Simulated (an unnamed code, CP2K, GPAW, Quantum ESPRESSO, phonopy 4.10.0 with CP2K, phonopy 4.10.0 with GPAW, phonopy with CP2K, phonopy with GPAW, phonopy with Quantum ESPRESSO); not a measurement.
# VInS3 (Pm-3m): modes at Γ in several programs, part 2 of 3

Aim: the zone-centre modes of VInS3 (Pm-3m) from the forces on displaced atoms, in more than one program.

Quantum ESPRESSO 7.5; DFT LDA, plane waves, GBRV ultrasoft pseudopotentials (first level; the others are named where they enter).

So far, highest optical zone-centre mode (no LO-TO term) (cm⁻¹): step 5 (from forces to phonons, Quantum ESPRESSO LDA (own cell)) 353.

The structure was built from a prototype and need not be the compound's stable phase.

## (7) Displaced cells, GPAW LDA (own cell)

Level of this step: DFT LDA, scalar-relativistic, plane waves, GPAW PAW setups (GPAW).

Input file forces.py:

```python
import os
import numpy as np
from ase.io import read, write
from gpaw import GPAW, PW, FermiDirac
from glob import glob
from ase.parallel import parprint, world

def calculator(label):
    return GPAW(mode=PW(600), xc='LDA', kpts={'size': (8, 8, 8), 'gamma': True}, occupations=FermiDirac(0.1),
                convergence={'forces': 1e-4, 'density': 1e-7}, maxiter=200, txt=label + '.txt')

forces = []
for name in sorted(glob('POSCAR-*')):
    atoms = read(name, format='vasp')
    atoms.calc = calculator(name.replace('POSCAR', 'disp'))
    forces.append(atoms.get_forces())
    parprint(name, 'energy', round(atoms.get_potential_energy(), 6), 'eV  largest force', round(float(abs(forces[-1]).max()), 5), 'eV/A', flush=True)
if world.rank == 0:
    np.save('forces.npy', np.array(forces))
```

Input file POSCAR:

```
In V  S 
 1.0000000000000000
     4.5422325999999984    0.0000000000000000    0.0000000000000000
     0.0000000000000000    4.5422325999999984    0.0000000000000000
     0.0000000000000000    0.0000000000000000    4.5422325999999984
 In  V   S  
   1   1   3
Direct
  0.0000000000000000  0.0000000000000000  0.0000000000000000
  0.5000000000000000  0.5000000000000000  0.5000000000000000
  0.5000000000000000  0.5000000000000000  0.0000000000000000
  0.5000000000000000  0.0000000000000000  0.5000000000000000
  0.0000000000000000  0.5000000000000000  0.5000000000000000
```

Input file displace.py:

```python
import phonopy
from phonopy.interface.calculator import read_crystal_structure, write_supercells_with_displacements

cell, info = read_crystal_structure('POSCAR', interface_mode='vasp')
ph = phonopy.Phonopy(cell, supercell_matrix=[1, 1, 1], primitive_matrix='P')
ph.generate_displacements(distance=0.02)
write_supercells_with_displacements('vasp', ph.supercell, ph.supercells_with_displacements)
ph.save('phonopy_disp.yaml')
print(len(ph.supercells_with_displacements), 'displaced supercells of', len(ph.supercell), 'atoms')
```

Launch:

```console
> python displace.py
> mpirun -n 4 gpaw python forces.py
```

The log of the run:

```text
POSCAR-001 energy -29.072904 eV  largest force 0.01532 eV/A
POSCAR-002 energy -29.072249 eV  largest force 0.10694 eV/A
POSCAR-003 energy -29.071694 eV  largest force 0.1564 eV/A
```

Numbers from this step:

| Property | Result |
| --- | --- |
| net force left over, by displaced cell | 0, 0, 1.00e-5 eV/Å |

The largest force components lie between 0.015 and 0.16 eV/Å.

## (8) From forces to phonons, GPAW LDA (own cell)

Input file phonons.py:

```python
import numpy as np
import phonopy

ph = phonopy.load('phonopy_disp.yaml', produce_fc=False, is_nac=False)
f = np.load('forces.npy')
ph.forces = f - f.mean(axis=1, keepdims=True)
ph.produce_force_constants()
ph.symmetrize_force_constants()
ph.run_qpoints([[0, 0, 0]])
print('THz', np.round(ph.qpoints.frequencies[0], 3))
ph.set_irreps([0, 0, 0], degeneracy_tolerance=0.05)
ph.show_irreps()
```

Launch:

```console
> python phonons.py
```

The log of the run:

```text
THz [-2.363 -2.363 -2.363 -0.    -0.     0.     1.749  1.749  1.749  1.947
  1.947  1.947 10.423 10.423 10.423]

-------------------------------
  Irreducible representations
-------------------------------
q-point: [0. 0. 0.]
Point group: m-3m
Point group at q-point: m-3m

Original rotation matrices:

     1         2         3         4         5         6
 --------  --------  --------  --------  --------  --------
  1  0  0  -1  0  0   0 -1  0   0  1  0  -1  0  0   1  0  0
  0  1  0   0 -1  0   1  0  0  -1  0  0   0 -1  0   0  1  0
  0  0  1   0  0 -1   0  0  1   0  0 -1   0  0  1   0  0 -1

     7         8         9        10        11        12
 --------  --------  --------  --------  --------  --------
  0  1  0   0 -1  0   1  0  0  -1  0  0   0 -1  0   0  1  0
 -1  0  0   1  0  0   0 -1  0   0  1  0  -1  0  0   1  0  0
  0  0  1   0  0 -1   0  0 -1   0  0  1   0  0 -1   0  0  1

    13        14        15        16        17        18
 --------  --------  --------  --------  --------  --------
 -1  0  0   1  0  0   0  1  0   0 -1  0   0  0  1   0  0 -1
  0  1  0   0 -1  0   1  0  0  -1  0  0   1  0  0  -1  0  0
  0  0 -1   0  0  1   0  0 -1   0  0  1   0  1  0   0 -1  0

    19        20        21        22        23        24
 --------  --------  --------  --------  --------  --------
  0  0  1   0  0 -1   0  0  1   0  0 -1   0  0  1   0  0 -1
  0 -1  0   0  1  0  -1  0  0   1  0  0   0  1  0   0 -1  0
  1  0  0  -1  0  0   0 -1  0   0  1  0  -1  0  0   1  0  0

    25        26        27        28        29        30
 --------  --------  --------  --------  --------  --------
  0  0 -1   0  0  1   0  0 -1   0  0  1   0  0 -1   0  0  1
  1  0  0  -1  0  0   0 -1  0   0  1  0  -1  0  0   1  0  0
  0 -1  0   0  1  0  -1  0  0   1  0  0   0  1  0   0 -1  0

    31        32        33        34        35        36
 --------  --------  --------  --------  --------  --------
  0  0 -1   0  0  1   0  1  0   0 -1  0   1  0  0  -1  0  0
[...]
37        38        39        40        41        42
 --------  --------  --------  --------  --------  --------
[...]
43        44        45        46        47        48
 --------  --------  --------  --------  --------  --------
[...]
Transformation matrix:

 1.000  0.000  0.000
 0.000  1.000  0.000
 0.000  0.000  1.000

Rotation matrices after transformation matrix:

     E         i        C4        S4       C4^2       sgh
 --------  --------  --------  --------  --------  --------
[...]
C4        S4       C4^2       sgh       C2        sgd
 --------  --------  --------  --------  --------  --------
[...]
C4^2       sgh       C2        sgd       C3        S6
 --------  --------  --------  --------  --------  --------
[...]
C2        sgd       C3        S6        C4        S4
 --------  --------  --------  --------  --------  --------
[...]
C3        S6        C2        sgd       C3        S6
 --------  --------  --------  --------  --------  --------
[...]
C4        S4        C3        S6        C4        S4
 --------  --------  --------  --------  --------  --------
[...]
0  1  0   0 -1  0   0  0  1   0  0 -1   0  0  1   0  0 -1
  1  0  0  -1  0  0   1  0  0  -1  0  0   0 -1  0   0  1  0

    C3        S6        C2        sgd       C3        S6
 --------  --------  --------  --------  --------  --------
  0 -1  0   0  1  0  -1  0  0   1  0  0   0 -1  0   0  1  0
  0  0  1   0  0 -1   0  0  1   0  0 -1   0  0 -1   0  0  1
 -1  0  0   1  0  0   0  1  0   0 -1  0   1  0  0  -1  0  0

    C2        sgd       C3        S6        C4        S4
 --------  --------  --------  --------  --------  --------
 -1  0  0   1  0  0   0  1  0   0 -1  0   1  0  0  -1  0  0
  0  0 -1   0  0  1   0  0 -1   0  0  1   0  0 -1   0  0  1
  0 -1  0   0  1  0  -1  0  0   1  0  0   0  1  0   0 -1  0

Character table:

  1 (  -2.363): T1u
    ( 3,   0.0) ( 3, 180.0) ( 1,   0.0) ( 1, 180.0) ( 1, 180.0) ( 1,   0.0)
    ( 1,   0.0) ( 1, 180.0) ( 1, 180.0) ( 1,   0.0) ( 1, 180.0) ( 1,   0.0)
    ( 1, 180.0) ( 1,   0.0) ( 1, 180.0) ( 1,   0.0) ( 0,   0.0) ( 0,   0.0)
    ( 1, 180.0) ( 1,   0.0) ( 0,   0.0) ( 0,   0.0) ( 1,   0.0) ( 1, 180.0)
    ( 0,   0.0) ( 0,   0.0) ( 1, 180.0) ( 1,   0.0) ( 0,   0.0) ( 0,   0.0)
    ( 1,   0.0) ( 1, 180.0) ( 0,   0.0) ( 0,   0.0) ( 1,   0.0) ( 1, 180.0)
    ( 0,   0.0) ( 0,   0.0) ( 1, 180.0) ( 1,   0.0) ( 0,   0.0) ( 0,   0.0)
    ( 1, 180.0) ( 1,   0.0) ( 0,   0.0) ( 0,   0.0) ( 1,   0.0) ( 1, 180.0)

  4 (  -0.000): T1u
    ( 3,   0.0) ( 3, 180.0) ( 1,   0.0) ( 1, 180.0) ( 1, 180.0) ( 1,   0.0)
    ( 1,   0.0) ( 1, 180.0) ( 1, 180.0) ( 1,   0.0) ( 1, 180.0) ( 1,   0.0)
    ( 1, 180.0) ( 1,   0.0) ( 1, 180.0) ( 1,   0.0) ( 0,   0.0) ( 0,   0.0)
    ( 1, 180.0) ( 1,   0.0) ( 0,   0.0) ( 0,   0.0) ( 1,   0.0) ( 1, 180.0)
    ( 0,   0.0) ( 0,   0.0) ( 1, 180.0) ( 1,   0.0) ( 0,   0.0) ( 0,   0.0)
    ( 1,   0.0) ( 1, 180.0) ( 0,   0.0) ( 0,   0.0) ( 1,   0.0) ( 1, 180.0)
    ( 0,   0.0) ( 0,   0.0) ( 1, 180.0) ( 1,   0.0) ( 0,   0.0) ( 0,   0.0)
    ( 1, 180.0) ( 1,   0.0) ( 0,   0.0) ( 0,   0.0) ( 1,   0.0) ( 1, 180.0)

  7 (   1.749): T1u
[...]
10 (   1.947): T2u
[...]
13 (  10.423): T1u
    ( 3,   0.0) ( 3, 180.0) ( 1,   0.0) ( 1, 180.0) ( 1, 180.0) ( 1,   0.0)
    ( 1,   0.0) ( 1, 180.0) ( 1, 180.0) ( 1,   0.0) ( 1, 180.0) ( 1,   0.0)
    ( 1, 180.0) ( 1,   0.0) ( 1, 180.0) ( 1,   0.0) ( 0,   0.0) ( 0,   0.0)
    ( 1, 180.0) ( 1,   0.0) ( 0,   0.0) ( 0,   0.0) ( 1,   0.0) ( 1, 180.0)
    ( 0,   0.0) ( 0,   0.0) ( 1, 180.0) ( 1,   0.0) ( 0,   0.0) ( 0,   0.0)
    ( 1,   0.0) ( 1, 180.0) ( 0,   0.0) ( 0,   0.0) ( 1,   0.0) ( 1, 180.0)
    ( 0,   0.0) ( 0,   0.0) ( 1, 180.0) ( 1,   0.0) ( 0,   0.0) ( 0,   0.0)
    ( 1, 180.0) ( 1,   0.0) ( 0,   0.0) ( 0,   0.0) ( 1,   0.0) ( 1, 180.0)
```

Worked out from the results:

* highest optical zone-centre mode (no LO-TO term): 347.7 cm⁻¹
* lowest optical zone-centre mode: -78.81 cm⁻¹

No LO-TO term; unit eigenvectors of the mass-weighted matrix. The modes at Γ (shares of kinetic energy by element, %) (negative means imaginary):

| mode | frequency (cm⁻¹) | symmetry | In % | V % | S % |
| --- | --- | --- | --- | --- | --- |
| 1 | -78.8 | T1u | 23 | 10 | 67 |
| 2 | -78.8 | T1u | 23 | 10 | 67 |
| 3 | -78.8 | T1u | 23 | 10 | 67 |
| 4 | 0.0 | T1u | 44 | 19 | 37 |
| 5 | 0.0 | T1u | 44 | 19 | 37 |
| 6 | 0.0 | T1u | 44 | 19 | 37 |
| 7 | 58.3 | T1u | 33 | 59 | 8 |
| 8 | 58.3 | T1u | 33 | 59 | 8 |
| 9 | 58.3 | T1u | 33 | 59 | 8 |
| 10 | 65.0 | T2u | 0 | 0 | 100 |
| 11 | 65.0 | T2u | 0 | 0 | 100 |
| 12 | 65.0 | T2u | 0 | 0 | 100 |
| 13 | 347.7 | T1u | 0 | 12 | 88 |
| 14 | 347.7 | T1u | 0 | 12 | 88 |
| 15 | 347.7 | T1u | 0 | 12 | 88 |

The highest optical mode goes from 353 cm⁻¹ in the first level to 348 cm⁻¹, in a cell 0.1 % larger, which alone would push it that way.

## (9) The two compared: Quantum ESPRESSO LDA GBRV ultrasoft 40 (own cell) and GPAW LDA 600 (own cell)

Both runs label their modes, so like is set beside like.

Numbers from this step:

* root-mean-square difference: 4.31 cm⁻¹
* largest difference: 5.55 cm⁻¹

Optical modes, paired by symmetry label. Frequencies side by side, by row:

| q (reciprocal lattice) | mode | Quantum ESPRESSO LDA GBRV ultrasoft 40 (own cell) (cm⁻¹) | GPAW LDA 600 (own cell) (cm⁻¹) |
| --- | --- | --- | --- |
| 0 0 0 | 1 | -73.26 | -78.81 |
| 0 0 0 | 2 | -73.26 | -78.81 |
| 0 0 0 | 3 | -73.26 | -78.81 |
| 0 0 0 | 7 | 61.66 | 58.34 |
| 0 0 0 | 8 | 61.66 | 58.34 |
| 0 0 0 | 9 | 61.66 | 58.34 |
| 0 0 0 | 10 | 67.16 | 64.95 |
| 0 0 0 | 11 | 67.16 | 64.95 |
| 0 0 0 | 12 | 67.16 | 64.95 |
| 0 0 0 | 13 | 352.9 | 347.7 |
| 0 0 0 | 14 | 352.9 | 347.7 |
| 0 0 0 | 15 | 352.9 | 347.7 |

The largest difference on the solved modes is 5.5 cm⁻¹, 1.6 % of the first level's highest frequency, on a mode that goes from 73i to 79i cm⁻¹.

## (10) Relaxing the cell, CP2K LDA DZVP-MOLOPT-SR-GTH

A level has its own equilibrium cell, which is sought here; levels that aren't relaxed below take the first one's cell. Gaussian orbitals (DZVP-MOLOPT-SR-GTH) carry the states and a plane-wave grid the density; both limit the forces.

This step: DFT LDA, Gaussian and plane waves, DZVP-MOLOPT-SR-GTH basis, GTH pseudopotentials (CP2K 2026.2).

Input file relax.py:

```python
import os
import numpy as np
from ase.io import read, write
from ase.units import Rydberg
from ase.calculators.cp2k import CP2K
from ase.constraints import FixSymmetry
from ase.optimize import BFGS
from ase.filters import FrechetCellFilter

INP = '''&FORCE_EVAL
 &DFT
  &XC
   &XC_FUNCTIONAL PADE
   &END
  &END
  &MGRID
   REL_CUTOFF 60
  &END
  &QS
   EPS_DEFAULT 1E-12
  &END
  &KPOINTS
   SCHEME MONKHORST-PACK 8 8 8
   GAMMA_CENTERED T
  &END
  &SCF
   EPS_SCF 2E-8
   SCF_GUESS ATOMIC
   ADDED_MOS 10
   &DIAGONALIZATION
   &END
   &MIXING
    METHOD BROYDEN_MIXING
    ALPHA 0.2
    NBUFFER 10
   &END
   &SMEAR
    METHOD FERMI_DIRAC
    ELECTRONIC_TEMPERATURE 1160
   &END
  &END
 &END
&END'''

def calculator(label):
    return CP2K(command='mpirun -n 4 cp2k.psmp -s', label=label, xc=None, basis_set='DZVP-MOLOPT-SR-GTH', basis_set_file='BASIS_MOLOPT',
                potential_file='GTH_POTENTIALS', pseudo_potential='GTH-PADE', cutoff=800 * Rydberg, max_scf=200,
                stress_tensor=True, print_level='MEDIUM', inp=INP)

atoms = read('POSCAR')
atoms.set_constraint(FixSymmetry(atoms, symprec=1e-3))
atoms.calc = calculator('relax')
opt = BFGS(FrechetCellFilter(atoms), trajectory='relax.traj')
if not opt.run(fmax=0.002, steps=80):
    raise RuntimeError('relaxation not converged')
print('cell', atoms.cell.cellpar().round(4), 'volume per atom', round(atoms.get_volume() / len(atoms), 4))
```

Input file POSCAR:

```
In V  S 
 1.0000000000000000
     4.5404049999999971    0.0000000000000000    0.0000000000000000
     0.0000000000000000    4.5404049999999971    0.0000000000000000
     0.0000000000000000    0.0000000000000000    4.5404049999999971
 In  V   S  
   1   1   3
Direct
  0.0000000000000000  0.0000000000000000  0.0000000000000000
  0.4999999999999999  0.4999999999999999  0.4999999999999999
  0.4999999999999999  0.4999999999999999  0.0000000000000000
  0.4999999999999999  0.0000000000000000  0.4999999999999999
  0.0000000000000000  0.4999999999999999  0.4999999999999999
```

Launch:

```console
> python relax.py
```

The log of the run:

```text
[clock times left out]
Step          Energy          fmax
BFGS:    0    -4317.874502        0.083723
BFGS:    1    -4317.874788        0.075603
BFGS:    2    -4317.876059        0.000645
cell [ 4.5516  4.5516  4.5516 90.     90.     90.    ] volume per atom 18.8594
```

Step by step:

| step | energy less that of the first step (eV) | volume (Å³) |
| --- | --- | --- |
| 1 | 0.0000 | 93.60 |
| 2 | -0.0003 | 93.67 |
| 3 | -0.0016 | 94.30 |

| conventional cell, symmetrised | before | after | change |
| --- | --- | --- | --- |
| a (Å) | 4.540 | 4.552 | +0.2 % |
| b (Å) | 4.540 | 4.552 | +0.2 % |
| c (Å) | 4.540 | 4.552 | +0.2 % |
| volume (Å³/atom) | 18.72 | 18.86 | +0.7 % |

The relaxed structure:

```cif
data_structure
_symmetry_space_group_name_H-M 'P 1'
_symmetry_Int_Tables_number 1
_cell_length_a 4.5516
_cell_length_b 4.5516
_cell_length_c 4.5516
_cell_angle_alpha 90.000
_cell_angle_beta 90.000
_cell_angle_gamma 90.000
_cell_volume 94.30
loop_
_atom_site_label
_atom_site_type_symbol
_atom_site_fract_x
_atom_site_fract_y
_atom_site_fract_z
_atom_site_occupancy
In1 In 0.00000 0.00000 0.00000 1
V2 V 0.50000 0.50000 0.50000 1
S3 S 0.50000 0.50000 0.00000 1
S4 S 0.50000 0.00000 0.50000 1
S5 S 0.00000 0.50000 0.50000 1
```

Numbers from this step:

| Item | Value |
| --- | --- |
| volume per atom | 18.86 Å³ |

Its volume is 0.7 % above that of the first level.

## (11) Forces on displaced atoms, CP2K LDA DZVP-MOLOPT-SR-GTH (own cell)

Input file forces.py:

```python
import os
import numpy as np
from ase.io import read, write
from ase.units import Rydberg
from ase.calculators.cp2k import CP2K
from glob import glob

INP = '''&FORCE_EVAL
 &DFT
  &XC
   &XC_FUNCTIONAL PADE
   &END
  &END
  &MGRID
   REL_CUTOFF 60
  &END
  &QS
   EPS_DEFAULT 1E-12
  &END
  &KPOINTS
   SCHEME MONKHORST-PACK 8 8 8
   GAMMA_CENTERED T
  &END
  &SCF
   EPS_SCF 2E-8
   SCF_GUESS ATOMIC
   ADDED_MOS 10
   &DIAGONALIZATION
   &END
   &MIXING
    METHOD BROYDEN_MIXING
    ALPHA 0.2
    NBUFFER 10
   &END
   &SMEAR
    METHOD FERMI_DIRAC
    ELECTRONIC_TEMPERATURE 1160
   &END
  &END
 &END
&END'''

def calculator(label):
    return CP2K(command='mpirun -n 4 cp2k.psmp -s', label=label, xc=None, basis_set='DZVP-MOLOPT-SR-GTH', basis_set_file='BASIS_MOLOPT',
                potential_file='GTH_POTENTIALS', pseudo_potential='GTH-PADE', cutoff=800 * Rydberg, max_scf=200,
                stress_tensor=False, print_level='MEDIUM', inp=INP)

forces = []
for name in sorted(glob('POSCAR-*')):
    atoms = read(name, format='vasp')
    atoms.calc = calculator(name.replace('POSCAR', 'disp'))
    forces.append(atoms.get_forces())
    print(name, 'energy', round(atoms.get_potential_energy(), 6), 'eV  largest force', round(float(abs(forces[-1]).max()), 5), 'eV/A', flush=True)
    atoms.calc.close()
np.save('forces.npy', np.array(forces))
```

Input file POSCAR:

```
In V  S 
 1.0000000000000000
     4.5516173999999978    0.0000000000000000    0.0000000000000000
     0.0000000000000000    4.5516173999999978    0.0000000000000000
     0.0000000000000000    0.0000000000000000    4.5516173999999978
 In  V   S  
   1   1   3
Direct
  0.0000000000000000  0.0000000000000000  0.0000000000000000
  0.4999999999999999  0.4999999999999999  0.4999999999999999
  0.4999999999999999  0.4999999999999999  0.0000000000000000
  0.4999999999999999  0.0000000000000000  0.4999999999999999
  0.0000000000000000  0.4999999999999999  0.4999999999999999
```

displace.py is that of step 7.

Launch:

```console
> python displace.py
> python forces.py
```

The log of the run:

```text
POSCAR-001 energy -4317.876079 eV  largest force 0.01499 eV/A
POSCAR-002 energy -4317.87542 eV  largest force 0.10799 eV/A
POSCAR-003 energy -4317.874828 eV  largest force 0.16045 eV/A
```

Numbers from this step:

| Property | Result |
| --- | --- |
| net force left over, by displaced cell | 3.00e-5, 1.00e-5, 0 eV/Å |

The largest force components lie between 0.015 and 0.16 eV/Å.

## (12) From forces to phonons, CP2K LDA DZVP-MOLOPT-SR-GTH (own cell)

phonons.py is that of step 8.

Launch:

```console
> python phonons.py
```

The log of the run:

```text
THz [-2.073 -2.073 -2.073 -0.     0.     0.     1.971  1.971  1.971  2.297
  2.297  2.297 10.553 10.553 10.553]

-------------------------------
  Irreducible representations
-------------------------------
q-point: [0. 0. 0.]
Point group: m-3m
Point group at q-point: m-3m

Original rotation matrices:

     1         2         3         4         5         6
 --------  --------  --------  --------  --------  --------
  1  0  0  -1  0  0   0 -1  0   0  1  0  -1  0  0   1  0  0
  0  1  0   0 -1  0   1  0  0  -1  0  0   0 -1  0   0  1  0
  0  0  1   0  0 -1   0  0  1   0  0 -1   0  0  1   0  0 -1

     7         8         9        10        11        12
 --------  --------  --------  --------  --------  --------
[...]
13        14        15        16        17        18
 --------  --------  --------  --------  --------  --------
[...]
37        38        39        40        41        42
[...]
43        44        45        46        47        48
[...]
Transformation matrix:

 1.000  0.000  0.000
 0.000  1.000  0.000
[...]
C2        sgd       C3        S6        C4        S4
[...]
C3        S6        C2        sgd       C3        S6
[...]
C4        S4        C3        S6        C4        S4
[...]
C3        S6        C2        sgd       C3        S6
 --------  --------  --------  --------  --------  --------
[...]
C2        sgd       C3        S6        C4        S4
 --------  --------  --------  --------  --------  --------
[...]
0  0 -1   0  0  1   0  0 -1   0  0  1   0  0 -1   0  0  1
  0 -1  0   0  1  0  -1  0  0   1  0  0   0  1  0   0 -1  0

Character table:

  1 (  -2.073): T1u
    ( 3,   0.0) ( 3, 180.0) ( 1,   0.0) ( 1, 180.0) ( 1, 180.0) ( 1,   0.0)
    ( 1,   0.0) ( 1, 180.0) ( 1, 180.0) ( 1,   0.0) ( 1, 180.0) ( 1,   0.0)
    ( 1, 180.0) ( 1,   0.0) ( 1, 180.0) ( 1,   0.0) ( 0,   0.0) ( 0,   0.0)
[...]
4 (  -0.000): T1u
[...]
7 (   1.971): T1u
[...]
10 (   2.297): T2u
[...]
13 (  10.553): T1u
[...]
( 0,   0.0) ( 0,   0.0) ( 1, 180.0) ( 1,   0.0) ( 0,   0.0) ( 0,   0.0)
    ( 1, 180.0) ( 1,   0.0) ( 0,   0.0) ( 0,   0.0) ( 1,   0.0) ( 1, 180.0)
```

Worked out from the results:

| Item | Value |
| --- | --- |
| highest optical zone-centre mode (no LO-TO term) | 352.0 cm⁻¹ |
| lowest optical zone-centre mode | -69.13 cm⁻¹ |

No LO-TO term; unit eigenvectors of the mass-weighted matrix. The modes at Γ (shares of kinetic energy by element, %) (negative means imaginary):

| mode | frequency (cm⁻¹) | symmetry | In % | V % | S % |
| --- | --- | --- | --- | --- | --- |
| 1 | -69.1 | T1u | 29 | 5 | 65 |
| 2 | -69.1 | T1u | 29 | 5 | 65 |
| 3 | -69.1 | T1u | 29 | 5 | 65 |
| 4 | 0.0 | T1u | 44 | 19 | 37 |
| 5 | 0.0 | T1u | 44 | 19 | 37 |
| 6 | 0.0 | T1u | 44 | 19 | 37 |
| 7 | 65.7 | T1u | 27 | 64 | 10 |
| 8 | 65.7 | T1u | 27 | 64 | 10 |
| 9 | 65.7 | T1u | 27 | 64 | 10 |
| 10 | 76.6 | T2u | 0 | 0 | 100 |
| 11 | 76.6 | T2u | 0 | 0 | 100 |
| 12 | 76.6 | T2u | 0 | 0 | 100 |
| 13 | 352.0 | T1u | 0 | 12 | 88 |
| 14 | 352.0 | T1u | 0 | 12 | 88 |
| 15 | 352.0 | T1u | 0 | 12 | 88 |

The highest optical mode goes from 352.9 cm⁻¹ in the first level to 352.0 cm⁻¹, in a cell 0.7 % larger.

## (13) The two compared: Quantum ESPRESSO LDA GBRV ultrasoft 40 (own cell) and CP2K LDA DZVP-MOLOPT-SR-GTH 800 (own cell)

Worked out from the results:

| Property | Result |
| --- | --- |
| root-mean-square difference | 5.56 cm⁻¹ |
| largest difference | 9.45 cm⁻¹ |

Optical modes, paired by symmetry label. Frequencies side by side, by row:

| q (reciprocal lattice) | mode | Quantum ESPRESSO LDA GBRV ultrasoft 40 (own cell) (cm⁻¹) | CP2K LDA DZVP-MOLOPT-SR-GTH 800 (own cell) (cm⁻¹) |
| --- | --- | --- | --- |
| 0 0 0 | 1 | -73.26 | -69.13 |
| 0 0 0 | 2 | -73.26 | -69.13 |
| 0 0 0 | 3 | -73.26 | -69.13 |
| 0 0 0 | 7 | 61.66 | 65.74 |
| 0 0 0 | 8 | 61.66 | 65.74 |
| 0 0 0 | 9 | 61.66 | 65.74 |
| 0 0 0 | 10 | 67.16 | 76.61 |
| 0 0 0 | 11 | 67.16 | 76.61 |
| 0 0 0 | 12 | 67.16 | 76.61 |
| 0 0 0 | 13 | 352.9 | 352 |
| 0 0 0 | 14 | 352.9 | 352 |
| 0 0 0 | 15 | 352.9 | 352 |

The largest difference on the solved modes is 9.4 cm⁻¹, 2.7 % of the first level's highest frequency, on a mode that goes from 67 to 77 cm⁻¹.

[end of part 2 of 3]

[Host names and launcher messages were left out of these logs when they were recorded.]

[Logs are printed without paths, hosts, clocks, repeated set-up lines and the standing remarks that a program may print on its own settings, such as how far it seeks lower states.]

[Hosts, paths, dates, database ids (printed as entryN), source tags and the programs' standing remarks are cut or masked in the printed files.]
